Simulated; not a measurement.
Computed results, one entry a study.

### Nb wire along [111], 24 atoms a period: bands along the axis

The cell holds 24 atoms: 24 Nb. Cell: a = 18.503 Å, b = 18.962 Å, c = 2.732 Å, α = 90.0°, β = 90.0°, γ = 90.0°. Vacuum lies along a and b. The structure's axis is c.

```
method                                                      : DFT PBE, plane waves, PAW; relaxation of a wire's period; PAW set soft_1 (and 1 further level or step)
program                                                     : unnamed code
settings of one run                                         : cutoff 420 eV, 1×1×28 k-mesh, Fermi-Dirac occupations, smearing width 0.05 eV, PAW set soft 1
cost                                                        : 2 runs, 13 min in all on 4 threads of Arm Neoverse V2, shared host (the runs of this entry)
notes                                                       : Values taken over the cell’s volume include its vacuum.
cell length, PBE                                            : 2.732 Å
ballistic conductance by band crossings, a lower bound, PBE : 17 G₀
```

Under PBE the cell's length is 2.73 Å, and the bands cross the Fermi level 17 times between Γ and Z, which gives a perfect wire at least 17 G₀ (opposite crossings within one step of the path cancel in such a count). No spin was allowed, though thin wires with open d shells can turn magnetic.

[Logs are printed without paths, hosts, clocks, repeated set-up lines and the standing remarks that a program may print on its own settings, such as how far it seeks lower states.]

[Hosts, paths, dates, database ids (printed as entryN), source tags and the programs' standing remarks are cut or masked in the printed files.]
